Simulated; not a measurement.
# A single-molecule junction: (CH2)4 chain with amine ends, between Au (111) faces with adatoms

Aim: how well does this molecule conduct, and through which levels?

Calculated with an electronic-structure code; DFT PBE, plane waves, PAW; relaxation of a junction, electrodes held but for their tips, in the first sound run; inputs show where later runs differ.

**1. Starting point**

The cell holds 65 atoms: 47 Au, 2 N, 4 C and 12 H. Cell: a = 8.825 Å, b = 8.825 Å, c = 23.963 Å, α = 90.0°, β = 90.0°, γ = 60.0°. Electrodes: Au (111) 3x3 face with an adatom; the apex atoms were set 9.888 Å apart; the free molecule is NCCCCN. Regions: lower lead, 28 atoms (28 Au); bridge, 18 atoms (2 N, 4 C and 12 H); upper lead, 19 atoms (19 Au). The structure is stacked along c, and the current runs across the ab planes.

**2. Relaxing the junction**

The bridge and the electrodes' tips relax, while 45 atoms stay at the lead's spacing, so that the ends still repeat as a lead. A lower cutoff serves here, since only the geometry is wanted.

Contents of input.yaml:

```yaml
crystal:
  lattice:
    - [8.8246926292, 0.0, 0.0]
    - [4.4123463146, 7.6424079975, 0.0]
    - [0.0, 0.0, 23.9628210292]
  atoms:
    - { symbol: Au, position: [0.833333333, 0.833333333, 0.0] }
    - { symbol: Au, position: [0.833333333, 0.166666667, 0.0] }
    - { symbol: Au, position: [0.833333333, 0.5, 0.0] }
    - { symbol: Au, position: [0.166666667, 0.833333333, 0.0] }
    - { symbol: Au, position: [0.166666667, 0.166666667, 0.0] }
    - { symbol: Au, position: [0.166666667, 0.5, 0.0] }
    - { symbol: Au, position: [0.5, 0.833333333, 0.0] }
    - { symbol: Au, position: [0.5, 0.166666667, 0.0] }
    - { symbol: Au, position: [0.5, 0.5, 0.0] }
    - { symbol: Au, position: [0.944444444, 0.944444444, 0.100229314] }
    - { symbol: Au, position: [0.944444444, 0.277777778, 0.100229314] }
    - { symbol: Au, position: [0.944444444, 0.611111111, 0.100229314] }
    - { symbol: Au, position: [0.277777778, 0.944444444, 0.100229314] }
    - { symbol: Au, position: [0.277777778, 0.277777778, 0.100229314] }
    - { symbol: Au, position: [0.277777778, 0.611111111, 0.100229314] }
    - { symbol: Au, position: [0.611111111, 0.944444444, 0.100229314] }
    - { symbol: Au, position: [0.611111111, 0.277777778, 0.100229314] }
    - { symbol: Au, position: [0.611111111, 0.611111111, 0.100229314] }
    - { symbol: Au, position: [0.055555556, 0.055555556, 0.200458629] }
    - { symbol: Au, position: [0.055555556, 0.388888889, 0.200458629] }
    - { symbol: Au, position: [0.055555556, 0.722222222, 0.200458629] }
    - { symbol: Au, position: [0.388888889, 0.055555556, 0.200458629] }
    - { symbol: Au, position: [0.388888889, 0.388888889, 0.200458629] }
    - { symbol: Au, position: [0.388888889, 0.722222222, 0.200458629] }
    - { symbol: Au, position: [0.722222222, 0.055555556, 0.200458629] }
    - { symbol: Au, position: [0.722222222, 0.388888889, 0.200458629] }
    - { symbol: Au, position: [0.722222222, 0.722222222, 0.200458629] }
    - { symbol: Au, position: [0.5, 0.5, 0.293671891] }
    - { symbol: "N", position: [0.388609597, 0.499999752, 0.376501119] }
    - { symbol: C, position: [0.50666856, 0.499999716, 0.419070926] }
    - { symbol: C, position: [0.438120067, 0.499999503, 0.477627166] }
    - { symbol: C, position: [0.561880539, 0.499999427, 0.522372823] }
    - { symbol: C, position: [0.493331817, 0.499999602, 0.580929059] }
    - { symbol: "N", position: [0.611390657, 0.499999761, 0.623498883] }
    - { symbol: H, position: [0.267182192, 0.606478585, 0.381631426] }
    - { symbol: H, position: [0.373661158, 0.393520787, 0.38163139] }
    - { symbol: H, position: [0.520762661, 0.615452123, 0.413225367] }
    - { symbol: H, position: [0.636215153, 0.384547487, 0.413225293] }
    - { symbol: H, position: [0.307973279, 0.615508753, 0.483027115] }
    - { symbol: H, position: [0.423482714, 0.384490124, 0.483027039] }
    - { symbol: H, position: [0.692027242, 0.384489972, 0.516972937] }
    - { symbol: H, position: [0.576518222, 0.615508622, 0.516972891] }
    - { symbol: H, position: [0.479237598, 0.384547269, 0.586774686] }
    - { symbol: H, position: [0.363785222, 0.615451948, 0.586774616] }
    - { symbol: H, position: [0.626339178, 0.606478612, 0.618368536] }
    - { symbol: H, position: [0.732818078, 0.393520899, 0.618368615] }
    - { symbol: Au, position: [0.5, 0.5, 0.706328109] }
    - { symbol: Au, position: [0.277777778, 0.277777778, 0.799541371] }
    - { symbol: Au, position: [0.277777778, 0.611111111, 0.799541371] }
    - { symbol: Au, position: [0.277777778, 0.944444444, 0.799541371] }
    - { symbol: Au, position: [0.611111111, 0.277777778, 0.799541371] }
    - { symbol: Au, position: [0.611111111, 0.611111111, 0.799541371] }
    - { symbol: Au, position: [0.611111111, 0.944444444, 0.799541371] }
    - { symbol: Au, position: [0.944444444, 0.277777778, 0.799541371] }
    - { symbol: Au, position: [0.944444444, 0.611111111, 0.799541371] }
    - { symbol: Au, position: [0.944444444, 0.944444444, 0.799541371] }
    - { symbol: Au, position: [0.388888889, 0.388888889, 0.899770686] }
    - { symbol: Au, position: [0.388888889, 0.722222222, 0.899770686] }
    - { symbol: Au, position: [0.388888889, 0.055555556, 0.899770686] }
    - { symbol: Au, position: [0.722222222, 0.388888889, 0.899770686] }
    - { symbol: Au, position: [0.722222222, 0.722222222, 0.899770686] }
    - { symbol: Au, position: [0.722222222, 0.055555556, 0.899770686] }
    - { symbol: Au, position: [0.055555556, 0.388888889, 0.899770686] }
    - { symbol: Au, position: [0.055555556, 0.722222222, 0.899770686] }
    - { symbol: Au, position: [0.055555556, 0.055555556, 0.899770686] }
kpoints:
  mp_grid: { grid: [2, 2, 1] }
scf:
  occupations: { method: fermi_dirac, width: 0.1 }
hamiltonian:
  xc: pbe
relax:
  constraints:
    - { sites: [0, 1, 2, 3, 4, 5, 6, 7, 8, 9, 10, 11, 12, 13, 14, 15, 16, 17, 18, 19, 20, 21, 22, 23, 24, 25, 26, 47, 48, 49, 50, 51, 52, 53, 54, 55, 56, 57, 58, 59, 60, 61, 62, 63, 64] }
  f_tol: 0.06
  max_steps: 35
basis:
  ecutwfc: "350 eV"
```

Run with:

```sh
$ dft run input.yaml --threads 16 --pin off --max-ram 32768MiB --backend cpu --events-out ev --progress --plain --runs-dir out
```

Numbers of over 12 decimals in the logs are rounded to 6 here.

The log of the run:

```text
Warning: the atoms were moved onto the symmetric positions of the space group found under crystal.symmetry.tolerance 1.0e-5 (fractional; no operation is sought that the atoms, as they stand in a round, miss by more than twice it, and no atom is moved by as much as it), and the run uses the moved positions. Before a round's move an operation carried an atom to 8.50e-6 Å from where it should land, the largest such dist [...]
Warning: basis.ecutwfc = 350 eV is below the records' recommended 420 eV, and the density's cutoff is lower with it unless basis.ecutrho_ratio is high enough to keep the records' density cutoff: compare with a run at a higher cutoff
Engine: dft, aarch64-unknown-linux-gnu
Pseudopotentials: kind: paw
Pseudopotential: Au, paw, valence charge 19, recommended cutoff 420 eV (normal), Au.paw
Pseudopotential: N, paw, valence charge 5, recommended cutoff 420 eV (normal), N.paw
Pseudopotential: C, paw, valence charge 4, recommended cutoff 420 eV (normal), C.paw
Pseudopotential: H, paw, valence charge 1, recommended cutoff 420 eV (normal), H.paw
Functional definition: PBE
  parameter kappa = 0.804
  parameter beta = 0.066725
  exchange = pbe_x(kappa = kappa, mu = beta*pi^2/3)
  correlation = pbe_c(beta = beta)
Crystal: 65 atoms, lattice volume = 1616.098 Å³
Basis set: ecut = 350 eV, 24139 PW (Γ), exchange–correlation on 108×108×300 points (8 copies of the dense FFT grid, shifted against one another)
Bands: 559, of which v1, the nominal top of the filled ones, is band 466 counted from 1 (465 counted from 0)
Symmetry: 2 space group operations
Space group: P-1 (ITA 2), of the structure as read, at distance tolerance 1.2e-4 Å
k-points: 4
Non-local potential: Au, projectors of the file, l = 0: 3, l = 1: 2, l = 2: 2, l = 3: 1
Non-local potential: N, projectors of the file, l = 0: 2, l = 1: 2, l = 2: 1
Non-local potential: C, projectors of the file, l = 0: 2, l = 1: 2, l = 2: 1
Non-local potential: H, projectors of the file, l = 0: 2, l = 1: 1
PAW form: soft (Blöchl's): semilocal exchange-correlation on the pseudo side does not see the compensation charge
PAW one-centre angular grid: Au, 590 points (default); XC on 64 Gauss nodes
PAW one-centre angular grid: N, 110 points (default); XC on 64 Gauss nodes
PAW one-centre angular grid: C, 110 points (default); XC on 64 Gauss nodes
PAW one-centre angular grid: H, 110 points (default); XC on 64 Gauss nodes
Initial density: superposition of atomic densities (neutral atoms: chi_scale 0, normalization atom), corrected by the library's trained network
Initial wavefunctions: pseudopotential atomic-orbital guess
Functional: x = pbe(κ = 0.804, μ = 0.219515), c = pbe(β = 0.066725)
SCF iter   1: F=—  HF=-619975.329728 eV  |F-HF|=—  |Δ(HF+E_count)|=         —  Δρ=3.51e-3  dr2=1.13e0  ethr=1.77e-3  ⟨swp⟩=5.2  Hψ=7976  notcnv=0  defer=196
preconditioner: auto → LDOS  [metal: Δε(μ)=0.016 eV  Ē_g=8.849 eV  σ=0.100 eV  W_gap=0.04  n_scr=426 (ndim 8)  ℏωp=21.8 eV  f_vac=0.383  D(μ)=34.01/eV (n_scr^D=212)  β→1.0]
SCF iter   2: F=—  HF=-619975.140345 eV  |F-HF|=—  |Δ(HF+E_count)|=   1.89e-1  Δρ=3.15e-3  dr2=2.56e-1  ethr=1.22e-4  ⟨swp⟩=2.0  Hψ=3799  notcnv=0  defer=254
SCF iter   3: F=—  HF=-619975.099925 eV  |F-HF|=—  |Δ(HF+E_count)|=   4.04e-2  Δρ=1.59e-3  dr2=1.16e-1  ethr=2.75e-5  ⟨swp⟩=3.0  Hψ=3919  notcnv=0  defer=242
SCF iter   4: F=—  HF=-619975.083233 eV  |F-HF|=—  |Δ(HF+E_count)|=   1.67e-2  Δρ=5.61e-4  dr2=2.70e-2  ethr=1.25e-5  ⟨swp⟩=2.0  Hψ=3072  notcnv=0  defer=242
SCF iter   5: F=—  HF=-619975.082397 eV  |F-HF|=—  |Δ(HF+E_count)|=   8.36e-4  Δρ=2.41e-4  dr2=3.44e-3  ethr=2.90e-6  ⟨swp⟩=2.0  Hψ=3080  notcnv=0  defer=242
SCF iter   6: F=—  HF=-619975.081898 eV  |F-HF|=—  |Δ(HF+E_count)|=   4.99e-4  Δρ=5.91e-5  dr2=3.21e-4  ethr=3.70e-7  ⟨swp⟩=3.0  Hψ=3294  notcnv=0  defer=243
SCF iter   7: F=-619975.081851 eV  HF=-619975.081870 eV  |F-HF|=1.98e-5  |Δ(HF+E_count)|=   2.73e-5  Δρ=2.30e-5  dr2=2.55e-5  ethr=9.67e-9  ⟨swp⟩=2.5  Hψ=7318  notcnv=0
SCF 1 converged in 7 iterations: F = -619975.081851 eV  dr2 = 2.55e-5
  greatest PAW one-centre occupation: 1.001 electrons in one spin orbital (limit 2), on the Au atom at site 48 (counted from 0), in its partial waves of l = 0
relax step   1: F+E_penalty+E_count = -619975.08185067 eV  Δ(F+E_penalty+E_count) = +0.000e0 eV  max|allowed force component| = 9.108e-1 eV/Å  Δτ_max = 0.0000 Å  (7 SCF iters, dr2 threshold 9.00e-5 eV, accepted)
Initial density: handed on by an earlier stage of this run
Initial wavefunctions: those handed on with the density
iter 1 solved again at ethr=4.81e-5 eV; its pass at ethr=3.10e-3 eV (dr2=4.48e-1 eV) is discarded
SCF iter   1: F=—  HF=-619975.197482 eV  |F-HF|=—  |Δ(HF+E_count)|=         —  Δρ=8.28e-3  dr2=4.50e-1  ethr=4.81e-5  ⟨swp⟩=2.0  Hψ=8466  notcnv=0  defer=200
preconditioner: auto → LDOS  [metal: Δε(μ)=0.012 eV  Ē_g=8.709 eV  σ=0.100 eV  W_gap=0.03  n_scr=426 (ndim 8)  ℏωp=21.8 eV  f_vac=0.385  D(μ)=32.56/eV (n_scr^D=188)  β→1.0]
SCF iter   2: F=—  HF=-619975.202095 eV  |F-HF|=—  |Δ(HF+E_count)|=   4.61e-3  Δρ=1.89e-3  dr2=7.59e-2  ethr=4.81e-5  ⟨swp⟩=3.0  Hψ=3949  notcnv=0  defer=200
SCF iter   3: F=—  HF=-619975.183660 eV  |F-HF|=—  |Δ(HF+E_count)|=   1.84e-2  Δρ=1.01e-3  dr2=1.92e-2  ethr=8.15e-6  ⟨swp⟩=3.0  Hψ=4034  notcnv=0  defer=200
SCF iter   4: F=—  HF=-619975.180236 eV  |F-HF|=—  |Δ(HF+E_count)|=   3.42e-3  Δρ=2.00e-4  dr2=8.90e-4  ethr=2.06e-6  ⟨swp⟩=3.0  Hψ=3704  notcnv=0  defer=229
SCF iter   5: F=—  HF=-619975.179969 eV  |F-HF|=—  |Δ(HF+E_count)|=   2.67e-4  Δρ=5.30e-5  dr2=1.11e-4  ethr=9.56e-8  ⟨swp⟩=3.0  Hψ=3385  notcnv=0  defer=229
SCF iter   6: F=-619975.179938 eV  HF=-619975.179954 eV  |F-HF|=1.56e-5  |Δ(HF+E_count)|=   1.59e-5  Δρ=1.99e-5  dr2=1.88e-5  ethr=5.57e-9  ⟨swp⟩=2.0  Hψ=7203  notcnv=0
SCF 2 converged in 6 iterations: F = -619975.179938 eV  dr2 = 1.88e-5
relax step   2: F+E_penalty+E_count = -619975.17993798 eV  Δ(F+E_penalty+E_count) = -9.809e-2 eV  max|allowed force component| = 9.679e-1 eV/Å  Δτ_max = 0.1938 Å  (6 SCF iters, dr2 threshold 5.18e-5 eV, accepted)
SCF iter   1: F=—  HF=-619975.276055 eV  |F-HF|=—  |Δ(HF+E_count)|=         —  Δρ=2.26e-3  dr2=3.58e-2  ethr=3.76e-5  ⟨swp⟩=3.5  Hψ=5128  notcnv=0  defer=254
preconditioner: auto → LDOS  [metal: Δε(μ)=0.033 eV  Ē_g=8.705 eV  σ=0.100 eV  W_gap=0.08  n_scr=426 (ndim 8)  ℏωp=21.8 eV  f_vac=0.384  D(μ)=32.38/eV (n_scr^D=188)  β→1.0]
SCF iter   2: F=—  HF=-619975.274380 eV  |F-HF|=—  |Δ(HF+E_count)|=   1.67e-3  Δρ=6.05e-4  dr2=8.68e-3  ethr=3.85e-6  ⟨swp⟩=3.0  Hψ=4333  notcnv=0  defer=254
[...]
E_paw        = -456875.658514  (= ΣΔE_a)
  E_vpaw       = -17073.193158  (= ΣTr[D̂ρ^β])
  E_aug_tail   = 0.138410  (compensation charges beyond the density's cutoff)
  E_ewald      = 303025.084198
  E_smearing   = -1.002506  (= −TS)
  E_closure    = -0.000000  (closes the sum)
  Σ components = -619975.276634   (vs F -619975.276634, Δ=0.00e0)
--- Forces (eV/Å), atoms counted from 1 ---
  atom   1  Au    -0.00180881     0.00166987    -0.03859155
  atom   2  Au     0.00528487    -0.00790789    -0.00695665
  atom   3  Au     0.01481358    -0.00455109    -0.00835525
  atom   4  Au    -0.00528487     0.00790789     0.00695665
  atom   5  Au     0.00180881    -0.00166987     0.03859155
  atom   6  Au    -0.01481358     0.00455109     0.00835525
  atom   7  Au     0.00389438     0.01428431    -0.00154708
  atom   8  Au    -0.00389438    -0.01428431     0.00154708
  atom   9  Au     0.00000000     0.00000000     0.00000000
  atom  10  Au    -0.01380719     0.00659112    -0.23912261
  atom  11  Au    -0.10016343     0.05640161    -0.13901689
  atom  12  Au    -0.02042176     0.01223229    -0.23504999
  atom  13  Au    -0.00734536    -0.09765343    -0.17197211
  atom  14  Au     0.07659443     0.05252228    -0.18295589
  atom  15  Au     0.01197092    -0.00421877    -0.30997881
  atom  16  Au     0.02110810    -0.02183415    -0.23168387
  atom  17  Au     0.00570728     0.00028210    -0.34024599
  atom  18  Au     0.00628562     0.00192682    -0.36476743
  atom  19  Au     0.00862598    -0.01892344     0.13399589
  atom  20  Au     0.02838871    -0.00397274     0.14340543
  atom  21  Au    -0.09057022     0.05216436     0.17803301
  atom  22  Au    -0.00597789     0.01176945     0.16163653
  atom  23  Au    -0.45844641    -0.26904026    -0.07080638
  atom  24  Au     0.04608119     0.39632933     0.08595029
  atom  25  Au    -0.00274877    -0.09778367     0.18322774
  atom  26  Au     0.32074242    -0.12022948     0.18802720
  atom  27  Au     0.08093647     0.04922213     0.18063354
  atom  28  Au     0.05185627    -0.02863419     0.03511623
  atom  29  N     -0.02099845     0.00558168     0.01691819
  atom  30  C      0.00019380     0.00269430     0.03861666
  atom  31  C      0.02738457     0.00058973    -0.00064431
  atom  32  C     -0.02738457    -0.00058973     0.00064431
  atom  33  C     -0.00019380    -0.00269430    -0.03861666
  atom  34  N      0.02099845    -0.00558168    -0.01691819
  atom  35  H      0.01211428     0.00996067    -0.03154348
  atom  36  H      0.00847049    -0.00110925    -0.02761318
  atom  37  H      0.00253035     0.00427856    -0.00855690
  atom  38  H      0.00140482    -0.00307912    -0.00912981
  atom  39  H     -0.01071238     0.00425721     0.00185400
  atom  40  H     -0.01103195    -0.00306818     0.00080178
[...]
atom  54  Au     0.09057022    -0.05216436    -0.17803301
  atom  55  Au    -0.02838871     0.00397274    -0.14340543
  atom  56  Au    -0.00862598     0.01892344    -0.13399589
  atom  57  Au    -0.00628562    -0.00192682     0.36476743
  atom  58  Au    -0.00570728    -0.00028210     0.34024599
  atom  59  Au    -0.02110810     0.02183415     0.23168387
  atom  60  Au    -0.01197092     0.00421877     0.30997881
  atom  61  Au    -0.07659443    -0.05252228     0.18295589
  atom  62  Au     0.00734536     0.09765343     0.17197211
  atom  63  Au     0.02042176    -0.01223229     0.23504999
  atom  64  Au     0.10016343    -0.05640161     0.13901689
  atom  65  Au     0.01380719    -0.00659112     0.23912261
  max |Σ_I F_I| component: 2.50e-16 eV/Å
--- Relaxed structure (5 steps of the walk, 4 accepted, 0 SCFs on fresh bases) ---
  F+E_penalty+E_count = -619975.27663410 eV   max|allowed force component| = 5.186e-2 eV/Å
  atoms:
    - { symbol: Au, position: [0.833333, 0.833333333, -5.4336876948281123e-17] }
    - { symbol: Au, position: [0.833333, 0.166666667, -5.4336876948281123e-17] }
    - { symbol: Au, position: [0.833333, 0.5, -5.4336876948281123e-17] }
    - { symbol: Au, position: [0.166667, 0.833333333, -5.4336876948281123e-17] }
    - { symbol: Au, position: [0.166667, 0.166666667, -5.4336876948281123e-17] }
    - { symbol: Au, position: [0.166667, 0.5, -5.4336876948281123e-17] }
    - { symbol: Au, position: [0.500000, 0.833333333, -5.4336876948281123e-17] }
    - { symbol: Au, position: [0.500000, 0.166666667, -5.4336876948281123e-17] }
    - { symbol: Au, position: [0.5, 0.5, -5.4336876948281123e-17] }
    - { symbol: Au, position: [0.944444, 0.944444444, 0.100229] }
    - { symbol: Au, position: [0.944444, 0.277778, 0.100229] }
    - { symbol: Au, position: [0.944444, 0.611111, 0.100229] }
    - { symbol: Au, position: [0.277777778, 0.944444444, 0.100229] }
    - { symbol: Au, position: [0.277778, 0.277778, 0.100229] }
    - { symbol: Au, position: [0.277777778, 0.611111, 0.100229] }
    - { symbol: Au, position: [0.611111111, 0.944444444, 0.100229] }
    - { symbol: Au, position: [0.611111111, 0.277778, 0.100229] }
    - { symbol: Au, position: [0.611111111, 0.611111, 0.100229] }
    - { symbol: Au, position: [0.055556, 0.055556, 0.200459] }
    - { symbol: Au, position: [0.055556, 0.388888889, 0.200459] }
    - { symbol: Au, position: [0.055556, 0.722222222, 0.200459] }
    - { symbol: Au, position: [0.388888889, 0.055556, 0.200459] }
    - { symbol: Au, position: [0.388889, 0.388888889, 0.200459] }
    - { symbol: Au, position: [0.388888889, 0.722222222, 0.200459] }
    - { symbol: Au, position: [0.722222, 0.055556, 0.200459] }
    - { symbol: Au, position: [0.722222, 0.388888889, 0.200459] }
    - { symbol: Au, position: [0.722222, 0.722222222, 0.200459] }
    - { symbol: Au, position: [0.507388, 0.494508, 0.289280] }
    - { symbol: N, position: [0.397517, 0.500132, 0.373587] }
    - { symbol: C, position: [0.509013, 0.499907, 0.419323] }
    - { symbol: C, position: [0.439240, 0.500191, 0.477349] }
    - { symbol: C, position: [0.560760, 0.499809, 0.522651] }
    - { symbol: C, position: [0.490987, 0.500093, 0.580677] }
    - { symbol: N, position: [0.602483, 0.499868, 0.626413] }
    - { symbol: H, position: [0.275179, 0.608209, 0.375402] }
    - { symbol: H, position: [0.381148, 0.393364, 0.375850] }
    - { symbol: H, position: [0.524726, 0.615014, 0.413643] }
    - { symbol: H, position: [0.639539, 0.384285, 0.413715] }
    - { symbol: H, position: [0.307924, 0.616212, 0.482285] }
    - { symbol: H, position: [0.423227, 0.384594, 0.482297] }
    - { symbol: H, position: [0.692076, 0.383788, 0.517715] }
    - { symbol: H, position: [0.576773, 0.615406, 0.517703] }
    - { symbol: H, position: [0.475274, 0.384986, 0.586357] }
    - { symbol: H, position: [0.360461, 0.615715, 0.586285] }
    - { symbol: H, position: [0.618852, 0.606636, 0.624150] }
    - { symbol: H, position: [0.724821, 0.391791, 0.624598] }
    - { symbol: Au, position: [0.492612, 0.505492, 0.710720] }
    - { symbol: Au, position: [0.277778, 0.277778, 0.799541] }
    - { symbol: Au, position: [0.277777778, 0.611111, 0.799541] }
    - { symbol: Au, position: [0.277777778, 0.944444444, 0.799541] }
    - { symbol: Au, position: [0.611111111, 0.277778, 0.799541] }
    - { symbol: Au, position: [0.611111111, 0.611111, 0.799541] }
    - { symbol: Au, position: [0.611111111, 0.944444444, 0.799541] }
    - { symbol: Au, position: [0.944444, 0.277778, 0.799541] }
    - { symbol: Au, position: [0.944444, 0.611111, 0.799541] }
    - { symbol: Au, position: [0.944444, 0.944444444, 0.799541] }
    - { symbol: Au, position: [0.388889, 0.388888889, 0.899770686] }
    - { symbol: Au, position: [0.388888889, 0.722222222, 0.899770686] }
    - { symbol: Au, position: [0.388888889, 0.055556, 0.899770686] }
    - { symbol: Au, position: [0.722222, 0.388888889, 0.899770686] }
    - { symbol: Au, position: [0.722222, 0.722222222, 0.899770686] }
    - { symbol: Au, position: [0.722222, 0.055556, 0.899770686] }
    - { symbol: Au, position: [0.055556, 0.388888889, 0.899770686] }
    - { symbol: Au, position: [0.055556, 0.722222222, 0.899770686] }
    - { symbol: Au, position: [0.055556, 0.055556, 0.899770686] }
[key lines of the parts left out:]
SCF converged after 7 iterations
Free energy (F): -619975.276634 eV
Fermi energy:    8.919155 eV
```

Run time: 2.2 min. Hardware: 16 threads of Arm Neoverse N1, shared host; peak memory 10 GiB.

This run has no spin polarisation although its electron count is odd.

Relaxation path:

```tsv
step	energy less that of the first step (eV)	largest force component (eV/Å)
1	0.0000	0.9108
2	-0.0981	0.9679
3	-0.1897	0.1519
4	-0.1893	0.2009
5	-0.1948	0.0519
```

Relaxation step 4 was tried and not accepted.

Forces are held to the 2 operations that the run works with; a distortion that breaks them can't arise in this run.

The atoms that moved most (Å):

```tsv
atom	dx	dy	dz	length
H35	0.078	0.013	-0.149	0.169
H46	-0.078	-0.013	0.149	0.169
H45	-0.065	0.001	0.139	0.153
H36	0.065	-0.001	-0.139	0.153
Au28	0.041	-0.042	-0.105	0.120
Au47	-0.041	0.042	0.105	0.120
N34	-0.079	-0.001	0.070	0.106
N29	0.079	0.001	-0.070	0.106
```

This step gave:

```yaml
energy_at_zero_smearing: -619974.7754 eV
```

The largest force component on a free atom ends at 0.052 eV/Å, under the limit of 0.06. The apex atoms end 10.10 Å apart, and their nearest bridge atoms lie at 2.23 Å (Au–N) and 2.23 Å (Au–N).

(Continued in part 2 of 3.)

[Logs are printed without paths, hosts, clocks, repeated set-up lines and the standing remarks that a program may print on its own settings, such as how far it seeks lower states.]

[Hosts, paths, dates, database ids (printed as entryN), source tags and the programs' standing remarks are cut or masked in the printed files.]
